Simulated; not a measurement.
# Dielectric response of SrTe (110) films, part 4 of 4

Aim: the electronic and static ε of rocksalt SrTe (110) from films of several thicknesses in a field.

Plane-wave DFT, PBEsol, built-in PAW.

So far, equivalent conductor thickness p/(ε₀AE) (Å): step 5 (response with the atoms held, 10 atoms, units 5) 10.7; step 8 (ions relaxed) 12.1; step 12 (16 atoms, units 8) 16.6.

### Step 16. Response with the atoms held, 24 atoms, units 12

This step: plane-wave DFT, PBEsol, built-in PAW; response to a field along the normal, atoms held.

Local field over the applied field, running mean. From the potentials at -0.1 and 0.1 V/Å; running mean over 2.355 Å, taken twice. Table of local field over applied field by z:

```
z (Å)  local field over applied field
    5                           0.980
    6                           0.911
    7                           0.730
    8                           0.460
    9                           0.228
   10                           0.131
   11                           0.140
   12                           0.166
   13                           0.169
   14                           0.159
   15                           0.156
   16                           0.160
   17                           0.163
   18                           0.162
   19                           0.161
   20                           0.161
   21                           0.162
   22                           0.162
   23                           0.162
   24                           0.161
   25                           0.161
   26                           0.162
   27                           0.163
   28                           0.159
   29                           0.156
   30                           0.160
   31                           0.170
   32                           0.165
   33                           0.138
   34                           0.135
   35                           0.245
   36                           0.488
   37                           0.753
   38                           0.921
   39                           0.983
```

The induced dipole is that of a conductor 24.37 Å thick.

### Step 17. Field on, atoms free, 24 atoms, units 12, field 0.05 V/Å

This step: plane-wave DFT, PBEsol, built-in PAW.

The same pair of relaxations in the field for this thickness.

File input.yaml:

```yaml
crystal:
  lattice:
    - [4.70933116, 0.0, 0.0]
    - [0.0, 6.66, 0.0]
    - [0.0, 0.0, 43.9013213949]
  atoms:
    - { symbol: Sr, position: [0.5, 0.5, 0.2137668869] }
    - { symbol: Te, position: [0.5, 0.0, 0.2078449814] }
    - { symbol: Sr, position: [0.0, 0.0, 0.2591419271] }
    - { symbol: Te, position: [0.0, 0.5, 0.2624691855] }
    - { symbol: Sr, position: [0.5, 0.5, 0.3161215681] }
    - { symbol: Te, position: [0.5, 0.0, 0.314325763] }
    - { symbol: Sr, position: [0.0, 0.0, 0.367031399] }
    - { symbol: Te, position: [0.0, 0.5, 0.3680518382] }
    - { symbol: Sr, position: [0.5, 0.5, 0.4210262841] }
    - { symbol: Te, position: [0.5, 0.0, 0.4204041904] }
    - { symbol: Sr, position: [0.0, 0.0, 0.4732515024] }
    - { symbol: Te, position: [0.0, 0.5, 0.4737290918] }
    - { symbol: Sr, position: [0.5, 0.5, 0.5267485012] }
    - { symbol: Te, position: [0.5, 0.0, 0.5262709068] }
    - { symbol: Sr, position: [0.0, 0.0, 0.5789737192] }
    - { symbol: Te, position: [0.0, 0.5, 0.5795958082] }
    - { symbol: Sr, position: [0.5, 0.5, 0.6329686026] }
    - { symbol: Te, position: [0.5, 0.0, 0.6319481576] }
    - { symbol: Sr, position: [0.0, 0.0, 0.6838784326] }
    - { symbol: Te, position: [0.0, 0.5, 0.6856742301] }
    - { symbol: Sr, position: [0.5, 0.5, 0.7408580773] }
    - { symbol: Te, position: [0.5, 0.0, 0.7375308107] }
    - { symbol: Sr, position: [0.0, 0.0, 0.7862331162] }
    - { symbol: Te, position: [0.0, 0.5, 0.7921550195] }
kpoints:
  mp_grid: { grid: [6, 4, 1] }
hamiltonian:
  xc: pbesol
scf:
  occupations: { method: fixed }
  convergence: { dr2_threshold: 1.0e-10 }
efield:
  axis: 3
  dipole_correction: true
  ramp_position: 0.97
  ramp_width: 0.06
  amplitude: 0.05
relax:
  f_tol: 0.0006
  max_steps: 70
output:
  write_potential: true
  write_density: true
  volumetric_format: npy
```

On the command line:

```bash
dft run input.yaml --threads 4 --pin off --max-ram 12288MiB --backend cpu --events-out ev --progress --plain --runs-dir out
```

Numbers of over 12 decimals in the logs are rounded to 6 here.

The log of the run:

```text
[...]
Crystal: 24 atoms, lattice volume = 1376.927 Å³
Basis set: ecut = 420 eV, 26927 PW (Γ), exchange–correlation on 64×90×600 points (8 copies of the dense FFT grid, shifted against one another)
Bands: 188, of which v1, the nominal top of the filled ones, is band 156 counted from 1 (155 counted from 0)
Symmetry: 4 space group operations
k-points: 12 of 24
[...]
- { symbol: Te, position: [0.0, 0.5, 0.579540] }
    - { symbol: Sr, position: [0.5, 0.5, 0.632996] }
    - { symbol: Te, position: [0.5, 0.0, 0.631938] }
    - { symbol: Sr, position: [0.0, 0.0, 0.683980] }
    - { symbol: Te, position: [0.0, 0.5, 0.685603] }
    - { symbol: Sr, position: [0.5, 0.5, 0.740861] }
    - { symbol: Te, position: [0.5, 0.0, 0.737572] }
    - { symbol: Sr, position: [0.0, 0.0, 0.786358] }
    - { symbol: Te, position: [0.0, 0.5, 0.792036] }
[key lines of the parts left out:]
SCF converged after 5 iterations
Free energy (F): -124764.006245 eV
Fermi energy:    3.020246 eV
Dipole field:    D = 0.030545 V/Å  (p = 0.232431 e·Å, saw-weighted, corrected)
```

The job ended after 8.8 min (4 threads of Arm Neoverse V1, shared host; peak memory 5.2 GiB; 34 min of CPU time).

The steps of the relaxation:

| step | energy less that of the first step (eV) | largest force component (eV/Å) |
| --- | --- | --- |
| 1 | 0.0000 | 0.0215 |
| 2 | -0.0003 | 0.0147 |
| 3 | -0.0005 | 0.0008 |
| 4 | -0.0005 | 0.0003 |

Forces are held to the 4 operations that the run works with; a distortion that breaks them can't arise in this run.

Final coordinates:

```xyz
24
Lattice="4.7093 0.0000 0.0000 0.0000 6.6600 0.0000 0.0000 0.0000 43.9013" Properties=species:S:1:pos:R:3
Sr    2.3547    3.3300    9.3889
Te    2.3547    0.0000    9.1182
Sr    0.0000    0.0000   11.3754
Te    0.0000    3.3300   11.5230
Sr    2.3547    3.3300   13.8807
Te    2.3547    0.0000   13.7953
Sr    0.0000    0.0000   16.1141
Te    0.0000    3.3300   16.1568
Sr    2.3547    3.3300   18.4863
Te    2.3547    0.0000   18.4540
Sr    0.0000    0.0000   20.7787
Te    0.0000    3.3300   20.7955
Sr    2.3547    3.3300   23.1264
Te    2.3547    0.0000   23.1024
Sr    0.0000    0.0000   25.4201
Te    0.0000    3.3300   25.4426
Sr    2.3547    3.3300   27.7894
Te    2.3547    0.0000   27.7429
Sr    0.0000    0.0000   30.0276
Te    0.0000    3.3300   30.0989
Sr    2.3547    3.3300   32.5248
Te    2.3547    0.0000   32.3804
Sr    0.0000    0.0000   34.5221
Te    0.0000    3.3300   34.7714
```

The relaxation took 4 steps and lowered the energy by 5.4e-4 eV; the largest force on the free atoms ends at 2.8e-4 eV/Å.

The dipole is 0.232 e·Å, and the gap on the mesh 1.299 eV.

### Step 18. Field on, atoms free, 24 atoms, units 12, field -0.05 V/Å

The opposite sign, again from the field-free geometry; the difference of the two cancels what relaxes without a field.

Edit input.yaml of step 17 so:

```diff
@@ -42,3 +42,3 @@
   ramp_width: 0.06
-  amplitude: 0.05
+  amplitude: -0.05
 relax:
```

The log of the run:

```text
[...]
Crystal: 24 atoms, lattice volume = 1376.927 Å³
Basis set: ecut = 420 eV, 26927 PW (Γ), exchange–correlation on 64×90×600 points (8 copies of the dense FFT grid, shifted against one another)
Bands: 188, of which v1, the nominal top of the filled ones, is band 156 counted from 1 (155 counted from 0)
Symmetry: 4 space group operations
k-points: 12 of 24
[...]
- { symbol: Te, position: [0.0, 0.5, 0.579649] }
    - { symbol: Sr, position: [0.5, 0.5, 0.632946] }
    - { symbol: Te, position: [0.5, 0.0, 0.631974] }
    - { symbol: Sr, position: [0.0, 0.0, 0.683820] }
    - { symbol: Te, position: [0.0, 0.5, 0.685767] }
    - { symbol: Sr, position: [0.5, 0.5, 0.740888] }
    - { symbol: Te, position: [0.5, 0.0, 0.737526] }
    - { symbol: Sr, position: [0.0, 0.0, 0.786137] }
    - { symbol: Te, position: [0.0, 0.5, 0.792302] }
[key lines of the parts left out:]
SCF converged after 5 iterations
Free energy (F): -124764.006245 eV
Fermi energy:    3.020245 eV
Dipole field:    D = -0.030545 V/Å  (p = -0.232430 e·Å, saw-weighted, corrected)
```

Elapsed: 8.4 min, on 4 threads; peak memory 5.2 GiB.

Step by step:

```
step  energy less that of the first step (eV)  largest force component (eV/Å)
   1                                   0.0000                          0.0215
   2                                  -0.0003                          0.0147
   3                                  -0.0005                          0.0008
   4                                  -0.0005                          0.0003
```

The run keeps the 4 symmetry operations that it works with, so distortions that break them were not tested.

The relaxed structure:

```xyz
24
Lattice="4.7093 0.0000 0.0000 0.0000 6.6600 0.0000 0.0000 0.0000 43.9013" Properties=species:S:1:pos:R:3
Sr    2.3547    3.3300    9.3792
Te    2.3547    0.0000    9.1299
Sr    0.0000    0.0000   11.3766
Te    0.0000    3.3300   11.5209
Sr    2.3547    3.3300   13.8737
Te    2.3547    0.0000   13.8025
Sr    0.0000    0.0000   16.1119
Te    0.0000    3.3300   16.1584
Sr    2.3547    3.3300   18.4812
Te    2.3547    0.0000   18.4588
Sr    0.0000    0.0000   20.7749
Te    0.0000    3.3300   20.7989
Sr    2.3547    3.3300   23.1226
Te    2.3547    0.0000   23.1058
Sr    0.0000    0.0000   25.4150
Te    0.0000    3.3300   25.4474
Sr    2.3547    3.3300   27.7872
Te    2.3547    0.0000   27.7445
Sr    0.0000    0.0000   30.0206
Te    0.0000    3.3300   30.1061
Sr    2.3547    3.3300   32.5259
Te    2.3547    0.0000   32.3784
Sr    0.0000    0.0000   34.5124
Te    0.0000    3.3300   34.7831
```

The relaxation took 4 steps and lowered the energy by 5.4e-4 eV; the largest force on the free atoms ends at 2.8e-4 eV/Å.

The dipole is -0.232 e·Å, and the gap on the mesh 1.299 eV.

### Step 19. Response with the atoms relaxed, 24 atoms, units 12

This step: plane-wave DFT, PBEsol, built-in PAW; response to a field along the normal, atoms relaxed.

This step gave:

- equivalent conductor thickness p/(ε₀AE): 26.82 Å
- inner field over outer field: 0.1021
- local ε in the middle: 9.792

Local field over the applied field, running mean. From the potentials at -0.05 and 0.05 V/Å; running mean over 2.355 Å, taken twice. Table of local field over applied field by z:

```
z (Å)  local field over applied field
    5                           0.978
    6                           0.868
    7                           0.771
    8                           0.374
    9                         -0.0585
   10                         -0.0195
   11                           0.116
   12                           0.235
   13                           0.127
   14                         -0.0772
   15                          0.0577
   16                           0.171
   17                           0.110
   18                          0.0780
   19                          0.0582
   20                          0.0757
   21                           0.106
   22                          0.0989
   23                           0.106
   24                          0.0747
   25                          0.0500
   26                          0.0878
   27                           0.115
   28                           0.154
   29                          0.0573
   30                         -0.0882
   31                           0.133
   32                           0.269
   33                          0.0783
   34                         -0.0377
   35                         0.00304
   36                           0.401
   37                           0.800
   38                           0.885
   39                           0.981
```

The induced dipole is that of a conductor 26.82 Å thick.

### Step 20. Electronic ε from the series

This step: plane-wave DFT, PBEsol, built-in PAW; permittivity from the thickness series, atoms held.

Each added layer adds t(1 − 1/ε) to the dipole term, so the slope against thickness gives ε without a choice of where the film ends.

This step gave:

* slope: 0.8367
* intercept of the fit: 2.898 Å
* ε of the interior: 6.124

Equivalent conductor thickness against distance between the outer atoms:

```
distance between the outer atoms (Å)  equivalent conductor thickness (Å)
                                9.38                                10.7
                               16.36                                16.6
                               25.65                                24.4
```

By hand, from the thinnest and the thickest film: slope = (24.365 − 10.748) / (25.652 − 9.376) = 0.837, so ε = 1/(1 − 0.837) = 6.12.

### Step 21. Static ε from the series

This step: plane-wave DFT, PBEsol, built-in PAW; permittivity from the thickness series, atoms relaxed.

The same fit for the relaxed films. The nearer its slope lies to 1, the more ε hangs on small errors.

This step gave:

```
slope                : 0.9013
intercept of the fit : 3.698 Å
ε of the interior    : 10.13
```

Table of equivalent conductor thickness by distance between the outer atoms:

```
distance between the outer atoms (Å)  equivalent conductor thickness (Å)
                                9.38                                12.1
                               25.65                                26.8
```

By hand, from the thinnest and the thickest film: slope = (26.820 − 12.147) / (25.653 − 9.375) = 0.901, so ε = 1/(1 − 0.901) = 10.1. One nm of such a film has the capacitance of 3.9/10.1 = 0.38 nm of SiO₂ (its equivalent oxide thickness).

### Step 22. A changed input: crystal.symmetry = {"detect": false}

This step: plane-wave DFT, PBEsol, built-in PAW.

System of this step: SrTe (110), 5 units. The cell holds 10 atoms: 5 Sr and 5 Te. Cell: a = 4.709 Å, b = 6.660 Å, c = 27.419 Å, α = 90.0°, β = 90.0°, γ = 90.0°. It derives from SrTe (rocksalt SrTe). Vacuum lies along c.

A run with a changed input: it repeats the earlier run at 0.1 V/Å, 5 units with crystal.symmetry to detect: false.

input.yaml, the sections that differ from step 18:

```yaml
crystal:
  lattice:
    - [4.70933116, 0.0, 0.0]
    - [0.0, 6.66, 0.0]
    - [0.0, 0.0, 27.4186623254]
  atoms:
    - { symbol: Sr, position: [0.5, 0.5, 0.3375054645] }
    - { symbol: Te, position: [0.5, 0.0, 0.3290250264] }
    - { symbol: Sr, position: [0.0, 0.0, 0.4118836919] }
    - { symbol: Te, position: [0.0, 0.5, 0.4155896997] }
    - { symbol: Sr, position: [0.5, 0.5, 0.5000000058] }
    - { symbol: Te, position: [0.5, 0.0, 0.4999999993] }
    - { symbol: Sr, position: [0.0, 0.0, 0.588116311] }
    - { symbol: Te, position: [0.0, 0.5, 0.5844102996] }
    - { symbol: Sr, position: [0.5, 0.5, 0.6624945291] }
    - { symbol: Te, position: [0.5, 0.0, 0.6709749726] }
  symmetry: { detect: false }
efield:
  axis: 3
  dipole_correction: true
  ramp_position: 0.97
  ramp_width: 0.06
  amplitude: 0.1
# kpoints, hamiltonian, scf, output: as in step 18
# relax: removed
```

The log of the run:

```text
[...]
Crystal: 10 atoms, lattice volume = 859.963 Å³
Basis set: ecut = 420 eV, 16807 PW (Γ)
Bands: 78, of which v1, the nominal top of the filled ones, is band 65 counted from 1 (64 counted from 0)
Symmetry: 1 space group operations
k-points: 14 of 24 (time reversal used)
[...]
SCF iter   1: F=—  HF=-51985.307964 eV  |F-HF|=—  |Δ(HF+E_count)|=         —  Δρ=1.34e-2  dr2=6.16e0  ethr=3.10e-3  p=0.210 e·Å  D=4.41e-2 V/Å  ΔV_dip=-1.21 eV  dr2_dipole=2.72e-3  V_vac-E_F(+/−)=7.63/6.33 eV  ⟨swp⟩=8.4  Hψ=4524  notcnv=0  defer=140
[...]
SCF iter  14: F=-51983.510035 eV  HF=-51983.510035 eV  |F-HF|=1.38e-10  |Δ(HF+E_count)|=  1.96e-10  Δρ=3.24e-8  dr2=1.01e-11  ethr=1.00e-12  p=0.186 e·Å  D=3.92e-2 V/Å  ΔV_dip=-1.07 eV  dr2_dipole=1.51e-14  V_vac-E_F(+/−)=4.73/3.30 eV  ⟨swp⟩=2.8  Hψ=2089  notcnv=0
SCF 1 converged in 14 iterations: F = -51983.510035 eV  dr2 = 1.01e-11
[...]
SCF converged after 14 iterations
[...]
Free energy (F): -51983.510035 eV
[...]
Internal energy: -51983.510035 eV  (E = F + TS)
E sigma→0 (E₀):  -51983.510035 eV
Fermi energy:    0.740899 eV
Dipole field:    D = 0.039200 V/Å  (p = 0.186299 e·Å, saw-weighted, corrected)
Work function:   not extracted (applied field tilts the vacuum); planar V_es + V_field profile in the machine report
[...]
--- Band table (eV; the first three rows and the last of 14) ---
  k-point 0: bands = [... 61 lower, 0.1669, 0.3163, 0.5387, 0.7409, 2.1030, 2.4296, 2.9003, 3.2516, ... 9 higher]
  k-point 1: bands = [... 61 lower, -0.1551, 0.2687, 0.4643, 0.6450, 2.1921, 2.7207, 3.0187, 3.2592, ... 9 higher]
  k-point 2: bands = [... 61 lower, -0.1874, 0.2209, 0.3964, 0.5636, 2.2663, 2.8939, 3.1380, 3.2806, ... 9 higher]
  k-point 13: bands = [... 61 lower, -0.5344, -0.3902, -0.1331, 0.0407, 3.0513, 3.2446, 3.8971, 3.9641, ... 9 higher]
```

Run time: 47 s. Hardware: 4 threads; peak memory 2 GiB.

Numbers from this step:

```
gap on the k-mesh       : 1.362 eV
dipole along the normal : 0.1863 e·Å
```

```csv
quantity,this run,earlier run,difference
dipole along the normal (e·Å),0.1863,0.1863,1.1e-7
gap on the k-mesh (eV),1.362,1.362,-5.8e-8
```

Nothing in the table moves by 0.01 in its unit (for the dipole 0.5 % and 5e-5 e·Å).

### Step 23. Varying the input

Another changed input: it repeats the earlier run at 0.1 V/Å, 5 units with scf.eigensolver.kind to davidson and basis.precision to f64.

Edit input.yaml of step 22 so:

```diff
@@ -16,3 +16,2 @@
     - { symbol: Te, position: [0.5, 0.0, 0.6709749726] }
-  symmetry: { detect: false }
 kpoints:
@@ -24,2 +23,3 @@
   convergence: { dr2_threshold: 1.0e-10 }
+  eigensolver: { kind: davidson }
 efield:
@@ -34 +34,3 @@
   volumetric_format: npy
+basis:
+  precision: f64
```

The log of the run:

```text
[...]
davidson cushion auto → on  (no smearing: the cushion is to keep the highest requested band from converging to the state above it; pin scf.eigensolver.cushion to override)
Crystal: 10 atoms, lattice volume = 859.963 Å³
Basis set: ecut = 420 eV, 16807 PW (Γ)
Bands: 78, of which v1, the nominal top of the filled ones, is band 65 counted from 1 (64 counted from 0)
Symmetry: 4 space group operations
k-points: 12 of 24
[...]
SCF iter  14: F=-51983.510035 eV  HF=-51983.510035 eV  |F-HF|=1.31e-10  |Δ(HF+E_count)|=  3.35e-10  Δρ=5.49e-8  dr2=2.86e-11  ethr=1.47e-12 (applied; sched 1.00e-12)  p=0.186 e·Å  D=3.92e-2 V/Å  ΔV_dip=-1.07 eV  dr2_dipole=1.12e-13  V_vac-E_F(+/−)=4.73/3.30 eV  ⟨swp⟩=3.9  Hψ=2219  notcnv=0
SCF 1 converged in 14 iterations: F = -51983.510035 eV  dr2 = 2.86e-11
[...]
SCF converged after 14 iterations
[...]
Free energy (F): -51983.510035 eV
[...]
Internal energy: -51983.510035 eV  (E = F + TS)
E sigma→0 (E₀):  -51983.510035 eV
Fermi energy:    0.740898 eV
Dipole field:    D = 0.039200 V/Å  (p = 0.186298 e·Å, saw-weighted, corrected)
Work function:   not extracted (applied field tilts the vacuum); planar V_es + V_field profile in the machine report
[...]
--- Band table (eV; the first three rows and the last of 12) ---
  k-point 0: bands = [... 61 lower, 0.1669, 0.3163, 0.5387, 0.7409, 2.1030, 2.4296, 2.9003, 3.2516, ... 9 higher]
  k-point 1: bands = [... 61 lower, -0.1551, 0.2687, 0.4643, 0.6450, 2.1921, 2.7207, 3.0187, 3.2592, ... 9 higher]
  k-point 2: bands = [... 61 lower, -0.1874, 0.2209, 0.3964, 0.5636, 2.2663, 2.8939, 3.1380, 3.2806, ... 9 higher]
  k-point 11: bands = [... 61 lower, -0.5344, -0.3902, -0.1331, 0.0407, 3.0513, 3.2446, 3.8971, 3.9641, ... 9 higher]
```

It took 69 s on 4 threads; peak memory 2 GiB.

| quantity | this run | earlier run | difference |
| --- | --- | --- | --- |
| dipole along the normal (e·Å) | 0.1863 | 0.1863 | -3.1e-7 |
| gap on the k-mesh (eV) | 1.362 | 1.362 | 5.9e-7 |

Nothing in the table moves by 0.01 in its unit (for the dipole 0.5 % and 5e-5 e·Å).

### Step 24. Summary of results

```json
{
 "electronic ε from the thickness series": "6.12",
 "static ε from the thickness series": "10.1",
 "local electronic ε, middle of 12 units": "6.18"
}
```

In words: The films give an electronic ε of 6.12 and a static ε of 10.1. The slope of the series and the field inside the thickest film give 6.12 and 6.18, in agreement. Ions raise ε from 6.12 to 10.1. The static value rests on two thicknesses alone. The in-plane lattice constants are held at typed bulk values. Semilocal functionals tend to overestimate the electronic ε a little.

[Logs are printed without paths, hosts, clocks, repeated set-up lines and the standing remarks that a program may print on its own settings, such as how far it seeks lower states.]

[Hosts, paths, dates, database ids (printed as entryN), source tags and the programs' standing remarks are cut or masked in the printed files.]

[Maps of the electrostatic potential energy from the program leave out the sawtooth potential of an applied field or a dipole correction, so their vacuum need not be flat; planar profiles and work functions include it.]
